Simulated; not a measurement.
## V_N-V_Al in AlN (F-43m), charge +2

How does the lattice of AlN (F-43m) respond to V_N-V_Al at charge +2, and which states lie at the filling edge? The model is a cell of 54 host atoms with 1 N and 1 Al taken out.

Program: an electronic-structure code. Level of theory: plane-wave PAW DFT, r2SCAN, HSE06 and PBE0; relaxation and single points of a defect supercell at fixed charge in a uniform background. Results are calculated unless marked as measured.

## (1) The structure

The cell holds 52 atoms: 26 Al and 26 N. Cell: a = 9.269 Å, b = 9.269 Å, c = 9.269 Å, α = 60.0°, β = 60.0°, γ = 60.0°. It derives from AlN (space group F-43m). Nearest the centre at fractional (0.375, 0.375, 0.542): N28 at 2.38 Å, N12 at 2.38 Å, N24 at 2.38 Å, Al31 at 2.38 Å, Al43 at 2.38 Å, Al27 at 2.38 Å, Al33 at 3.23 Å, Al45 at 3.23 Å. The cell carries charge +2.

Structure file:

```xyz
52
Lattice="0.0000 6.5542 6.5542 6.5542 0.0000 6.5542 6.5542 6.5542 0.0000" Properties=species:S:1:pos:R:3 pbc="T T T"
Al    0.0000    0.0000    0.0000
N     1.0924    1.0924    1.0924
Al    2.1847    2.1847    0.0000
N     3.2771    3.2771    1.0924
Al    4.3695    4.3695    0.0000
N     5.4618    5.4618    1.0924
Al    2.1847    0.0000    2.1847
N     3.2771    1.0924    3.2771
Al    4.3695    2.1847    2.1847
N     5.4618    3.2771    3.2771
Al    6.5542    4.3695    2.1847
N     7.6466    5.4618    3.2771
Al    4.3695    0.0000    4.3695
N     5.4618    1.0924    5.4618
Al    6.5542    2.1847    4.3695
N     7.6466    3.2771    5.4618
Al    8.7389    4.3695    4.3695
N     9.8313    5.4618    5.4618
Al    0.0000    2.1847    2.1847
N     1.0924    3.2771    3.2771
Al    2.1847    4.3695    2.1847
N     3.2771    5.4618    3.2771
Al    4.3695    6.5542    2.1847
N     5.4618    7.6466    3.2771
Al    2.1847    2.1847    4.3695
N     3.2771    3.2771    5.4618
Al    4.3695    4.3695    4.3695
N     7.6466    7.6466    5.4618
Al    4.3695    2.1847    6.5542
N     5.4618    3.2771    7.6466
Al    6.5542    4.3695    6.5542
N     7.6466    5.4618    7.6466
Al    8.7389    6.5542    6.5542
N     9.8313    7.6466    7.6466
Al    0.0000    4.3695    4.3695
N     1.0924    5.4618    5.4618
Al    2.1847    6.5542    4.3695
N     3.2771    7.6466    5.4618
Al    4.3695    8.7389    4.3695
N     5.4618    9.8313    5.4618
Al    2.1847    4.3695    6.5542
N     3.2771    5.4618    7.6466
Al    4.3695    6.5542    6.5542
N     5.4618    7.6466    7.6466
Al    6.5542    8.7389    6.5542
N     7.6466    9.8313    7.6466
Al    4.3695    4.3695    8.7389
N     5.4618    5.4618    9.8313
Al    6.5542    6.5542    8.7389
N     7.6466    7.6466    9.8313
Al    8.7389    8.7389    8.7389
N     9.8313    9.8313    9.8313
```

The host's dielectric constants go in as inputs: 4.64 for the electrons alone, 8.51 with the ions, computed on the host (DFPT, PBEsol, on the r2SCAN cell), and a cell off the functional's own equilibrium shifts the ionic part.

The cell's shortest repeat is 9.3 Å.

## (2) Relaxing the atoms, r2SCAN

Random displacements of about 0.05 Å break the site symmetry at the start, so that the relaxation can reach a distorted minimum if there is one. Forces are taken at one point at (¼, ¼, ¼). The cell holds 2 electrons fewer than the neutral one, with a uniform background that keeps it neutral on the whole.

Input file qp2.relax/input.yaml:

```yaml
crystal:
  lattice:
    - [0.0, 2.18472995, 2.18472995]
    - [2.18472995, 0.0, 2.18472995]
    - [2.18472995, 2.18472995, 0.0]
  atoms:
    - { symbol: Al, position: [0.0, 0.0, 0.0] }
    - { symbol: "N", position: [0.25, 0.25, 0.25] }
  supercell: [3, 3, 3]
  defects: [{ vacancy: 27 }, { vacancy: 28 }]
total_charge: 2
basis:
  ecutwfc: 500
  xc_grid: 2
hamiltonian:
  xc: r2scan
  pseudopotentials: { kind: paw, paw: { folder: soft_1 } }
kpoints:
  mp_grid: { grid: [1, 1, 1], shift: [0.25, 0.25, 0.25] }
scf:
  occupations: { method: fixed }
  max_iter: 100
output:
  forces: true
  charged_corrections:
    epsilon: 4.64
    static_epsilon: 8.51
    defect_position: [0.375, 0.375, 0.541667]
relax:
  f_tol: 0.02
  max_steps: 60
  random_displacement: { amplitude: 0.05, seed: 3567 }
checkpoint:
  write: "../qp2.relax.run"
  compress: false
  write_wavefunctions: true
  write_every: 100000
```

Launch:

```sh
dft run input.yaml --threads 8 --pin off --max-ram 18841MiB --backend cpu --events-out ev --progress --plain --runs-dir out
```

Numbers of over 12 decimals in the logs are rounded to 6 here.

Log:

```text
[... repeated set-up lines and file paths are left out, and long positions are rounded to six places ...]
Engine: dft, aarch64-unknown-linux-gnu
Pseudopotentials: kind: paw
Pseudopotential: Al, paw, valence charge 3, recommended cutoff 500 eV (meta_gga), soft_1/Al.paw
Pseudopotential: N, paw, valence charge 5, recommended cutoff 500 eV (meta_gga), soft_1/N.paw
Functional definition: r2SCAN
  parameter k0 = 0.174
  parameter k1 = 0.065
  parameter a1 = 4.9479
  exchange = r2scan_x(k0 = k0, k1 = k1, a1 = a1)
  correlation = r2scan_c
Crystal: 52 atoms, lattice volume = 563.102 Å³
Basis set: ecut = 500 eV, 14331 PW (Γ), exchange–correlation on 144×144×144 points (8 copies of the dense FFT grid, shifted against one another)
Bands: 155, of which v1, the nominal top of the filled ones, is band 103 counted from 1 (102 counted from 0)
Symmetry: 1 space group operations
k-points: 1
Non-local potential: Al, projectors of the file, l = 0: 2, l = 1: 2, l = 2: 1
Non-local potential: N, projectors of the file, l = 0: 2, l = 1: 2, l = 2: 1
PAW form: soft (Blöchl's): semilocal exchange-correlation on the pseudo side does not see the compensation charge
PAW frozen core: Al, regenerated for the run's functional (the file was generated under x = pbe(κ = 0.804, μ = 0.219515), c = pbe(β = 0.066725))
PAW frozen core: N, regenerated for the run's functional (the file was generated under x = pbe(κ = 0.804, μ = 0.219515), c = pbe(β = 0.066725))
PAW one-centre angular grid: Al, 302 points (default); XC on 160 Gauss nodes
PAW one-centre angular grid: N, 302 points (default); XC on 160 Gauss nodes
Initial density: superposition of atomic densities (chi_scale 0.1, normalization cell, long waves kept (reshape's long-wave potential 0.14 eV rms))
Initial wavefunctions: pseudopotential atomic-orbital guess
Functional: x = r2scan, c = r2scan; τ floored in thin density (d = 2e-4 eV/Å³)
SCF iter   1: F=—  HF=-24176.329361 eV  |F-HF|=—  |Δ(HF+E_count)|=         —  Δρ=1.44e-1  dr2=1.54e2  dr2_τ=1.50e1  ethr=3.10e-3  ⟨swp⟩=5.0  Hψ=509  notcnv=0  defer=50
preconditioner: auto → Resta (q_TF=auto, 2.307 Å⁻¹)  ε∞=3.3  [insulator: Δε(μ)=0.078 eV  Ē_g=14.945 eV  n_scr=112 (ndim 8)  ℏωp=22.5 eV  f_vac=0.000  ε∞_Penn≈3.3]
SCF iter   2: F=—  HF=-24139.873299 eV  |F-HF|=—  |Δ(HF+E_count)|=    3.65e1  Δρ=6.92e-2  dr2=4.04e1  dr2_τ=4.94e0  ethr=3.10e-3  ⟨swp⟩=3.0  Hψ=315  notcnv=0  defer=50
SCF iter   3: F=—  HF=-24146.561884 eV  |F-HF|=—  |Δ(HF+E_count)|=    6.69e0  Δρ=6.22e-2  dr2=3.05e1  dr2_τ=3.32e0  ethr=3.10e-3  ⟨swp⟩=3.0  Hψ=347  notcnv=0  defer=50
SCF iter   4: F=—  HF=-24141.574407 eV  |F-HF|=—  |Δ(HF+E_count)|=    4.99e0  Δρ=3.43e-2  dr2=9.94e0  dr2_τ=2.54e-1  ethr=3.10e-3  ⟨swp⟩=2.0  Hψ=267  notcnv=0  defer=50
SCF iter   5: F=—  HF=-24143.491118 eV  |F-HF|=—  |Δ(HF+E_count)|=    1.92e0  Δρ=4.82e-2  dr2=2.60e1  dr2_τ=1.05e0  ethr=3.10e-3  ⟨swp⟩=3.0  Hψ=269  notcnv=0  defer=50  recentre
SCF iter   6: F=—  HF=-24140.714058 eV  |F-HF|=—  |Δ(HF+E_count)|=    2.78e0  Δρ=2.89e-2  dr2=8.38e0  dr2_τ=3.76e-1  ethr=3.10e-3  ⟨swp⟩=2.0  Hψ=194  notcnv=0  defer=50
SCF iter   7: F=—  HF=-24140.663344 eV  |F-HF|=—  |Δ(HF+E_count)|=   5.07e-2  Δρ=2.06e-2  dr2=4.99e0  dr2_τ=2.05e-1  ethr=3.10e-3  ⟨swp⟩=2.0  Hψ=165  notcnv=0  defer=48
SCF iter   8: F=—  HF=-24140.466862 eV  |F-HF|=—  |Δ(HF+E_count)|=   1.96e-1  Δρ=8.05e-3  dr2=6.13e-1  dr2_τ=2.52e-2  ethr=2.42e-3  ⟨swp⟩=1.0  Hψ=107  notcnv=0  defer=48
SCF iter   9: F=—  HF=-24140.450851 eV  |F-HF|=—  |Δ(HF+E_count)|=   1.60e-2  Δρ=5.40e-3  dr2=2.58e-1  dr2_τ=1.14e-2  ethr=2.97e-4  ⟨swp⟩=2.0  Hψ=109  notcnv=0  defer=50
SCF iter  10: F=—  HF=-24140.445997 eV  |F-HF|=—  |Δ(HF+E_count)|=   4.85e-3  Δρ=5.40e-3  dr2=2.91e-1  dr2_τ=1.14e-2  ethr=1.25e-4  ⟨swp⟩=2.0  Hψ=109  notcnv=0  defer=49
SCF iter  11: F=—  HF=-24140.437128 eV  |F-HF|=—  |Δ(HF+E_count)|=   8.87e-3  Δρ=3.00e-3  dr2=9.11e-2  dr2_τ=4.94e-4  ethr=1.25e-4  ⟨swp⟩=1.0  Hψ=107  notcnv=0  defer=48
SCF iter  12: F=—  HF=-24140.434673 eV  |F-HF|=—  |Δ(HF+E_count)|=   2.45e-3  Δρ=1.24e-3  dr2=1.39e-2  dr2_τ=5.27e-4  ethr=4.42e-5  ⟨swp⟩=1.0  Hψ=107  notcnv=0  defer=48
SCF iter  13: F=—  HF=-24140.435506 eV  |F-HF|=—  |Δ(HF+E_count)|=   8.33e-4  Δρ=2.12e-3  dr2=4.72e-2  dr2_τ=1.60e-3  ethr=6.76e-6  ⟨swp⟩=2.0  Hψ=109  notcnv=0  defer=50  recentre
SCF iter  14: F=—  HF=-24140.434352 eV  |F-HF|=—  |Δ(HF+E_count)|=   1.15e-3  Δρ=8.31e-4  dr2=6.66e-3  dr2_τ=4.70e-5  ethr=6.76e-6  ⟨swp⟩=2.0  Hψ=109  notcnv=0  defer=48
SCF iter  15: F=—  HF=-24140.433929 eV  |F-HF|=—  |Δ(HF+E_count)|=   4.23e-4  Δρ=2.17e-4  dr2=4.65e-4  dr2_τ=3.05e-6  ethr=3.23e-6  ⟨swp⟩=1.0  Hψ=155  notcnv=0  defer=48
SCF iter  16: F=—  HF=-24140.433924 eV  |F-HF|=—  |Δ(HF+E_count)|=   5.34e-6  Δρ=8.57e-5  dr2=7.24e-5  dr2_τ=3.02e-6  ethr=2.26e-7  ⟨swp⟩=1.0  Hψ=107  notcnv=0  defer=48
SCF iter  17: F=—  HF=-24140.433926 eV  |F-HF|=—  |Δ(HF+E_count)|=   2.67e-6  Δρ=8.18e-5  dr2=6.75e-5  dr2_τ=2.70e-6  ethr=3.52e-8  ⟨swp⟩=1.0  Hψ=107  notcnv=0  defer=48
SCF iter  18: F=—  HF=-24140.433925 eV  |F-HF|=—  |Δ(HF+E_count)|=   1.04e-6  Δρ=4.47e-5  dr2=2.00e-5  dr2_τ=3.34e-7  ethr=3.27e-8  ⟨swp⟩=1.0  Hψ=107  notcnv=0  defer=48
SCF iter  19: F=-24140.433924 eV  HF=-24140.433925 eV  |F-HF|=4.66e-7  |Δ(HF+E_count)|=   3.32e-7  Δρ=8.81e-6  dr2=6.71e-7  dr2_τ=2.13e-8  ethr=4.85e-9  ⟨swp⟩=3.0  Hψ=300  notcnv=0
SCF 1 converged in 19 iterations: F = -24140.433924 eV  dr2 = 6.71e-7
  greatest PAW one-centre occupation: 0.811 electrons in one spin orbital (limit 2), on the N atom at site 23 (counted from 0), in its partial waves of l = 0
relax step   1: F+E_penalty+E_count = -24140.43392444 eV  Δ(F+E_penalty+E_count) = +0.000e0 eV  max|allowed force component| = 2.280e0 eV/Å  Δτ_max = 0.0000 Å  (19 SCF iters, dr2 threshold 1.00e-5 eV, accepted)
[... the SCF cycles and remarks between the steps are left out from here to the last step ...]
relax step   2: F+E_penalty+E_count = -24142.86748478 eV  Δ(F+E_penalty+E_count) = -2.434e0 eV  max|allowed force component| = 1.448e0 eV/Å  Δτ_max = 0.1881 Å  (18 SCF iters, dr2 threshold 1.00e-4 eV, accepted)
relax step   3: F+E_penalty+E_count = -24143.89407222 eV  Δ(F+E_penalty+E_count) = -1.027e0 eV  max|allowed force component| = 8.223e-1 eV/Å  Δτ_max = 0.1996 Å  (13 SCF iters, dr2 threshold 1.00e-4 eV, accepted)
relax step   4: F+E_penalty+E_count = -24144.02659253 eV  Δ(F+E_penalty+E_count) = -1.325e-1 eV  max|allowed force component| = 4.771e-1 eV/Å  Δτ_max = 0.1197 Å  (14 SCF iters, dr2 threshold 1.00e-4 eV, accepted)
relax step   5: F+E_penalty+E_count = -24144.06869263 eV  Δ(F+E_penalty+E_count) = -4.210e-2 eV  max|allowed force component| = 1.987e-1 eV/Å  Δτ_max = 0.1015 Å  (11 SCF iters, dr2 threshold 7.34e-5 eV, accepted)
relax step   6: F+E_penalty+E_count = -24144.08206149 eV  Δ(F+E_penalty+E_count) = -1.337e-2 eV  max|allowed force component| = 1.405e-2 eV/Å  Δτ_max = 0.0364 Å  (10 SCF iters, dr2 threshold 6.85e-6 eV, accepted)
iter 1 solved again at ethr=7.53e-10 eV; its pass at ethr=3.10e-3 eV (dr2=1.55e-6 eV) is discarded
SCF iter   1: F=—  HF=-24144.082063 eV  |F-HF|=—  |Δ(HF+E_count)|=         —  Δρ=1.44e-5  dr2=1.55e-6  dr2_τ=8.93e-8  ethr=7.53e-10  ⟨swp⟩=1.0  Hψ=367  notcnv=0  defer=44
SCF iter   2: F=—  HF=-24144.082065 eV  |F-HF|=—  |Δ(HF+E_count)|=   2.06e-6  Δρ=1.11e-4  dr2=1.22e-4  dr2_τ=4.53e-6  ethr=7.53e-10  ⟨swp⟩=2.0  Hψ=191  notcnv=0  defer=44  recentre
SCF iter   3: F=—  HF=-24144.082063 eV  |F-HF|=—  |Δ(HF+E_count)|=   2.05e-6  Δρ=2.14e-5  dr2=4.32e-6  dr2_τ=1.78e-7  ethr=7.53e-10  ⟨swp⟩=2.0  Hψ=191  notcnv=0  defer=44
SCF iter   4: F=—  HF=-24144.082063 eV  |F-HF|=—  |Δ(HF+E_count)|=   1.93e-8  Δρ=2.08e-5  dr2=4.00e-6  dr2_τ=2.14e-7  ethr=7.53e-10  ⟨swp⟩=1.0  Hψ=111  notcnv=0  defer=44
SCF iter   5: F=-24144.082063 eV  HF=-24144.082063 eV  |F-HF|=2.35e-8  |Δ(HF+E_count)|=   9.06e-8  Δρ=3.62e-6  dr2=6.93e-8  dr2_τ=2.93e-9  ethr=4.85e-11  ⟨swp⟩=3.0  Hψ=452  notcnv=0
SCF 7 converged in 5 iterations: F = -24144.082063 eV  dr2 = 6.93e-8
relax step   7: F+E_penalty+E_count = -24144.08206254 eV  Δ(F+E_penalty+E_count) = -1.048e-6 eV  max|allowed force component| = 1.347e-2 eV/Å  Δτ_max = 0.0000 Å  (5 SCF iters, accepted)
NSCF: frozen V_eff on 1 k-points
the band table was solved once a step of the walk had ended and its energy, with any forces and stress, was formed, with the checks that follow a solve (937 applications of the Hamiltonian). They found nothing against the state; [...]
iter 1 solved again at ethr=3.36e-11 eV; its pass at ethr=3.10e-3 eV (dr2=6.92e-8 eV) is discarded
SCF iter   1: F=—  HF=-24144.082063 eV  |F-HF|=—  |Δ(HF+E_count)|=         —  Δρ=3.62e-6  dr2=6.94e-8  dr2_τ=2.94e-9  ethr=3.36e-11  ⟨swp⟩=1.0  Hψ=433  notcnv=0
SCF iter   2: F=—  HF=-24144.082063 eV  |F-HF|=—  |Δ(HF+E_count)|=   2.55e-8  Δρ=1.08e-5  dr2=1.08e-6  dr2_τ=4.35e-8  ethr=3.36e-11  ⟨swp⟩=4.0  Hψ=361  notcnv=0  recentre
SCF iter   3: F=—  HF=-24144.082063 eV  |F-HF|=—  |Δ(HF+E_count)|=   9.94e-9  Δρ=8.47e-6  dr2=7.05e-7  dr2_τ=3.05e-8  ethr=3.36e-11  ⟨swp⟩=2.0  Hψ=191  notcnv=0
SCF iter   4: F=—  HF=-24144.082063 eV  |F-HF|=—  |Δ(HF+E_count)|=  2.55e-10  Δρ=8.39e-6  dr2=6.99e-7  dr2_τ=3.09e-8  ethr=3.36e-11  ⟨swp⟩=2.0  Hψ=190  notcnv=0
SCF iter   5: F=-24144.082063 eV  HF=-24144.082063 eV  |F-HF|=1.09e-8  |Δ(HF+E_count)|=   1.16e-8  Δρ=1.47e-6  dr2=1.89e-8  dr2_τ=1.16e-9  ethr=3.36e-11  ⟨swp⟩=2.0  Hψ=350  notcnv=0
SCF 8 converged in 5 iterations: F = -24144.082063 eV  dr2 = 1.89e-8
NSCF: frozen V_eff on 1 k-points
the band table was solved once a step of the walk had ended and its energy, with any forces and stress, was formed, with the checks that follow a solve (634 applications of the Hamiltonian). They found nothing against the state; [...]
SCF converged after 5 iterations
Free energy (F): -24144.082063 eV
Harris-Foulkes:  -24144.082063 eV  (|F-HF|=1.09e-8)
Internal energy: -24144.082063 eV  (E = F + TS)
E sigma→0 (E₀):  -24144.082063 eV
Fermi energy:    7.036572 eV
--- Per-component energies (eV) ---
  E_band       = 197.170969
  E_kinetic    = 4073.528617
  E_local      = -6115.534677  (includes V_loc(G=0)·N_el)
  E_nonlocal   = 1134.716543
  E_hartree    = 2305.728764
  E_xc         = -2479.216390
  E_vxc        = -3031.164589  (∫ρ·V_xc dr)
  E_paw        = -15728.598171  (= ΣΔE_a)
  E_vpaw       = -638.424747  (= ΣTr[D̂ρ^β])
  E_aug_tail   = -0.000173  (compensation charges beyond the density's cutoff)
  E_vtau       = 162.592734  (kinetic-family band-sum trace: ∫τ·v_τ [+ j·A + Jᵃ·Aᵃ] dr)
  E_ewald      = -7332.375080
  E_core_change = -2.331495  (= ΣΔE_core)
  E_smearing   = -0.000000  (= −TS)
  E_closure    = 0.000000  (closes the sum)
  E_deformation_potential = 33.121952  (in the stress; not in F)
  Σ components = -24144.082063   (vs F -24144.082063, Δ=0.00e0)
--- Forces (eV/Å), atoms counted from 1 ---
  atom   1  Al    -0.00521200     0.00593730    -0.00335296
  atom   2  N     -0.00206582     0.00820825    -0.00502461
  [... 9 atoms left out ...]
  atom  12  N     -0.00284710     0.00193035    -0.00176710
  [... 11 atoms left out ...]
  atom  24  N     -0.00270161     0.00278794     0.00657995
  [... 2 atoms left out ...]
  atom  27  Al     0.00499964    -0.00975425    -0.00030942
  atom  28  N     -0.00274705     0.01012692    -0.00421644
  [... 2 atoms left out ...]
  atom  31  Al    -0.00392955    -0.00909750     0.00653984
  atom  32  N     -0.00101549     0.00359259    -0.00846676
  atom  33  Al     0.00525810    -0.01026983     0.00860569
  [... 5 atoms left out ...]
  atom  39  Al    -0.00673592    -0.00415972     0.00182157
  [... 3 atoms left out ...]
  atom  43  Al    -0.00708621    -0.00780431     0.00991253
  [... 1 atom left out ...]
  atom  45  Al     0.00149974    -0.00691378     0.00975801
  [... 7 atoms left out ...]
  max |Σ_I F_I| component: 2.00e-2 eV/Å
--- Charged-cell corrections in eV (Makov–Payne, q = +2.000 e, ε = 8.510) ---
  F (periodic)     = -24144.082063  (uncorrected; the corrections below are reported, never added to it)
  E_corr1          = +1.183667  (monopole, q²α_M/2εL)
  F Makov-Payne    = -24142.898396  (F + E_corr1; no measured alignment; for a localised charge, not one spread in a band: unchecked)
  no potential alignment in this run, which stands beside a crystal: run the host's input off dft write-host-input, and read the two finished runs by dft place-levels (neither reads a slab, a wire or a sheet, whose cell leaves a vacuum)
--- Band table (eV) ---
  k-point 0: bands = ["-9.4104", "-8.7489", "-8.4893", "-8.3267", [... 147 left out ...] "17.5317", "17.6126", "17.6611", "17.6765"]
--- Relaxed structure (7 steps of the walk, 7 accepted, 0 SCFs on fresh bases) ---
  F+E_penalty+E_count = -24144.08206254 eV   max|allowed force component| = 1.347e-2 eV/Å
  atoms:
    - { symbol: Al, position: [-0.000305, -0.000231, -0.000597] }
    - { symbol: N, position: [0.083573, 0.082942, 0.084405] }
    [... 9 atoms left out ...]
    - { symbol: N, position: [0.063879, 0.426014, 0.755971] }
    [... 11 atoms left out ...]
    - { symbol: N, position: [0.429856, 0.042089, 0.760243] }
    [... 2 atoms left out ...]
    - { symbol: Al, position: [0.316731, 0.317127, 0.319852] }
    - { symbol: N, position: [0.422778, 0.430348, 0.757181] }
    [... 2 atoms left out ...]
    - { symbol: Al, position: [0.317435, 0.710198, 0.322152] }
    - { symbol: N, position: [0.416420, 0.751735, 0.417633] }
    - { symbol: Al, position: [0.328576, 0.667898, 0.668548] }
    [... 5 atoms left out ...]
    - { symbol: Al, position: [0.669702, -0.001323, 0.668011] }
    [... 3 atoms left out ...]
    - { symbol: Al, position: [0.712693, 0.317971, 0.319749] }
    [... 1 atom left out ...]
    - { symbol: Al, position: [0.664427, 0.333282, 0.670429] }
    [... 7 atoms left out ...]
```

Elapsed: 36 s, on 8 threads of Arm Neoverse V2, shared host; peak memory 1.2 GiB.

Relaxation path:

```csv
step,energy less that of the first step (eV),largest force component (eV/Å)
1,0.0000,2.2797
2,-2.4336,1.4483
3,-3.4601,0.8223
4,-3.5927,0.4771
5,-3.6348,0.1987
6,-3.6481,0.0140
7,-3.6481,0.0135
```

The atoms that moved most (Å, from the sites as typed, ahead of the random displacement, the mean shift of all atoms taken out):

```csv
atom,dx,dy,dz,length
Al27,-0.196,-0.200,-0.215,0.353
Al43,-0.191,0.210,0.201,0.348
Al31,0.211,-0.181,0.181,0.331
N24,-0.205,0.151,-0.184,0.314
N28,0.135,0.084,0.130,0.205
N12,0.099,-0.091,-0.066,0.150
Al7,-0.031,0.025,0.041,0.057
Al25,-0.029,-0.047,-0.010,0.056
```

The largest force component ends at 0.0135 eV/Å, within the tolerance of 0.02 eV/Å. The energy fell by 3.65 eV, counted from the randomly displaced start.

The atoms nearest to the centre after the run:

```csv
atom,distance (Å)
N12,2.517
N28,2.566
N24,2.664
Al31,2.680
Al43,2.702
Al27,2.704
N10,3.220
Al17,3.221
N38,3.224
Al11,3.226
N44,3.228
Al33,3.234
N22,3.234
Al45,3.236
N16,3.239
N32,3.248
```

(Continued in part 2 of 2.)

[Logs are printed without paths, hosts, clocks, repeated set-up lines and the standing remarks that a program may print on its own settings, such as how far it seeks lower states.]

[Hosts, paths, dates, database ids (printed as entryN), source tags and the programs' standing remarks are cut or masked in the printed files.]

[A defect's name tells the site on which it was built; relaxed atoms can leave that site.]

[For some hosts the program warned that the k-mesh of the response run may be too coarse for force constants and the static dielectric constant; such warnings are not shown here.]
